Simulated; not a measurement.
# Simulated STM of Au(110)-(2x1)-Cu surface alloy, part 2 of 2

What would an STM show on Au(110)-(2x1)-Cu surface alloy at several biases?

Plane-wave DFT, PBE-D3(BJ), built-in PAW (the session's first sound run).

So far, work function, upper face (eV): step 2 (relaxation) 4.73.

### 3. Images and spectra (continued)

Band density in the cb plane at fractional x = 0.000, with atoms of Au and Cu within 0.2 Å of it.

Ten steps, logarithmic in the rise over the least value, from '0' (0.00 Å⁻³) to '9' (0.18 Å⁻³), each cell a mean:
```
00012444664212456653113564443100000000000000
00012344543212334332112344332100000000000000
00011233332211222221112233321100000000000000
00001233332111122221112223221000000000000000
00011233332211222221112332221000000000000000
00012334553212334432123543321000000000000000
00012344664212456643225985321000000000000000
00012444765212456653226995421000000000000000
00012344653212345542124764321000000000000000
00011233443211222222122333221000000000000000
00001233332111121221112222221000000000000000
00011233332111122221112233221000000000000000
00012334443211222222112343332100000000000000
00012344653212345543112454432100000000000000
00012454765312456653114575443100000000000000
```
Columns run along c (16.0 Å, from fractional 0.24 to 0.93 of the cell), rows up along b (5.8 Å). Atoms in or near the plane, at fractional coordinates: Au at (0.37, 0.00), Au at (0.37, 0.50), Au at (0.50, 0.00), Au at (0.50, 0.50), Au at (0.62, 0.00), Cu at (0.61, 0.50).

Band density in the cb plane at fractional x = 0.000, with atoms of Au and Cu within 0.2 Å of it.

Ten steps, logarithmic in the rise over the least value, from '0' (0.0 Å⁻³) to '9' (1.2 Å⁻³), each cell a mean:
```
00001333543201345442113453432100000000000000
00001222331101223321001233221000000000000000
00001122221000111111001122211000000000000000
00000111111000011110001111110000000000000000
00001122221000111111001111110000000000000000
00001222431101233321012442211000000000000000
00001233543202445542126885321000000000000000
00001343554202455553137996421000000000000000
00001232442101344432014664321000000000000000
00001122321101122211011322210000000000000000
00000111111000111110001111110000000000000000
00001112111000111110001111111000000000000000
00001122321101122211001222221000000000000000
00001232442101334432012343332100000000000000
00001344554202455553114554432100000000000000
```
Columns run along c (16.0 Å, from fractional 0.24 to 0.93 of the cell), rows up along b (5.8 Å). Atoms in or near the plane, at fractional coordinates: Au at (0.37, 0.00), Au at (0.37, 0.50), Au at (0.50, 0.00), Au at (0.50, 0.50), Au at (0.62, 0.00), Cu at (0.61, 0.50).

By hand: a state at energy E under a flat barrier decays with κ = 0.512 √(barrier in eV) Å⁻¹. For the window at +0.05 V the mean barrier is 4.73 − (+0.03) = 4.70 eV, so κ = 1.11 Å⁻¹ for states at the zone centre; the fit gives 1.10 Å⁻¹. The two agree.

Over the biases and setpoints the corrugation runs from 0.31 to 2.4 Å.

### 4. Varying the input

A run with a changed input: it repeats the earlier run that gave the images with kpoints.mp_grid.grid from [14, 10, 1] to [4, 3, 1]; its output block differs too.

input.yaml

```yaml
crystal:
  lattice:
    - [4.08, 0.0, 0.0]
    - [0.0, 5.7699913345, 0.0]
    - [0.0, 0.0, 23.0699913345]
  atoms:
    - { symbol: Au, position: [0.0, 0.0, 0.3684440049] }
    - { symbol: Au, position: [0.0, 0.5, 0.3684440049] }
    - { symbol: Au, position: [0.5, 0.25, 0.4309710259] }
    - { symbol: Au, position: [0.5, 0.75, 0.4309710259] }
    - { symbol: Au, position: [0.0, 0.0, 0.4951575885] }
    - { symbol: Au, position: [0.0, 0.5, 0.4951196459] }
    - { symbol: Au, position: [0.5, 0.2560236681, 0.5657977141] }
    - { symbol: Au, position: [0.5, 0.7439763319, 0.5657977141] }
    - { symbol: Au, position: [0.0, 0.0, 0.6181423116] }
    - { symbol: Cu, position: [0.0, 0.5, 0.6080809797] }
kpoints:
  mp_grid: { grid: [4, 3, 1] }
hamiltonian:
  xc: pbe
  dispersion: d3bj
scf:
  occupations: { method: fermi_dirac, width: 0.05 }
  convergence: { dr2_threshold: 1.0e-09 }
  n_extra_bands: 22
efield:
  axis: 3
  dipole_correction: true
  ramp_position: 0.97
  ramp_width: 0.06
output:
  band_densities: [{ e_range: [-0.4, 0] }, { e_range: [0, 0.4] }]
  write_potential: true
  write_density: true
  volumetric_format: npy
```

Started as:

```sh
$ dft run input.yaml --threads 4 --pin off --max-ram 6144MiB --backend cpu --events-out ev --progress --plain --runs-dir out
```

Wall time 15 s (4 threads of Arm Neoverse V2, shared host); peak memory 1.5 GiB; 58 s of CPU time.

```csv
quantity,this run,earlier run,difference
"work function, upper face (eV)",4.719,4.726,-0.0063
"work function, lower face (eV)",4.961,4.969,-0.0081
dipole along the normal (e·Å),0.03141,0.03164,-2.3e-4
decay constant at -0.4 V (Å⁻¹),1.270,1.255,0.015
"corrugation at -0.4 V, setpoint from 3 Å (Å)",0.4900,0.6065,-0.12
decay constant at +0.4 V (Å⁻¹),1.089,1.255,-0.17
"corrugation at +0.4 V, setpoint from 3 Å (Å)",0.6083,0.6422,-0.034
```

What moves beyond 0.01 in its unit (for the dipole 0.5 % and 5e-5 e·Å, for corrugations under 0.1 Å a tenth of their size): decay constant at +0.4 V (-0.166 Å⁻¹), corrugation at -0.4 V, setpoint from 3 Å (-0.117 Å), corrugation at +0.4 V, setpoint from 3 Å (-0.0339 Å), decay constant at -0.4 V (+0.0149 Å⁻¹) and dipole along the normal (-0.00023 e·Å).

The change shows in the results, which are not taken further.

### 5. A changed input

This step: plane-wave DFT, PBE-D3(BJ), built-in PAW; Tersoff-Hamann images, but for the change named below.

Another changed input: it repeats the earlier run that gave the images with hamiltonian.pseudopotentials to kind: nc, accuracy: standard; its output block differs too.

input.yaml, as its differences from that of step 4:

```diff
@@ -17,3 +17,3 @@
 kpoints:
-  mp_grid: { grid: [4, 3, 1] }
+  mp_grid: { grid: [14, 10, 1] }
 hamiltonian:
@@ -21,2 +21,3 @@
   dispersion: d3bj
+  pseudopotentials: { kind: nc, accuracy: standard }
 scf:
```

Elapsed: 1.4 s, on 4 threads; peak memory 0.4 GiB.

The input was rejected at the start.

### 6. Summary of results

```yaml
work_function: 4.73 eV
filled_states_sample_bias_minus_0p05_v_setpoint_the_mean_density_at_3_a: corrugation 0.85 Å, highest over Au
filled_states_sample_bias_minus_0p05_v_setpoint_the_mean_density_at_4p5_a: corrugation 0.67 Å, highest over Au
filled_states_sample_bias_minus_0p4_v_setpoint_the_mean_density_at_3_a: corrugation 0.61 Å, highest over Au
filled_states_sample_bias_minus_0p4_v_setpoint_the_mean_density_at_4p5_a: corrugation 0.41 Å, highest over Au
filled_states_sample_bias_minus_1p2_v_setpoint_the_mean_density_at_3_a: corrugation 0.56 Å, highest over Au
filled_states_sample_bias_minus_1p2_v_setpoint_the_mean_density_at_4p5_a: corrugation 0.31 Å, highest over Au
empty_states_sample_bias_plus_0p05_v_setpoint_the_mean_density_at_4p5_a: corrugation 2.4 Å, highest over Au
empty_states_sample_bias_plus_0p4_v_setpoint_the_mean_density_at_3_a: corrugation 0.64 Å, highest over Au
empty_states_sample_bias_plus_0p4_v_setpoint_the_mean_density_at_4p5_a: corrugation 0.50 Å, highest over Au
empty_states_sample_bias_plus_1p2_v_setpoint_the_mean_density_at_3_a: corrugation 0.66 Å, highest over Au
empty_states_sample_bias_plus_1p2_v_setpoint_the_mean_density_at_4p5_a: corrugation 0.32 Å, highest over Au
```

**Reading.** The bright spots lie over Au in the filled states and over Au in the empty states, with corrugations from 0.31 to 2.4 Å. Between 3 and 5 Å the density falls as exp(−2κz) with κ from 1.04 to 1.26 Å⁻¹, so the current drops by a factor of 7.9 to 12 per ångström. Windows of 0.1 eV or less hold few states of the mesh, so their images are sensitive to sampling. The Tersoff-Hamann model takes an s-wave tip and leaves out forces between tip and sample. The in-plane cell was held at the value typed in, not relaxed. Spin-orbit coupling is left out, which matters for the bands of elements this heavy.

[Logs are printed without paths, hosts, clocks, repeated set-up lines and the standing remarks that a program may print on its own settings, such as how far it seeks lower states.]

[Hosts, paths, dates, database ids (printed as entryN), source tags and the programs' standing remarks are cut or masked in the printed files.]
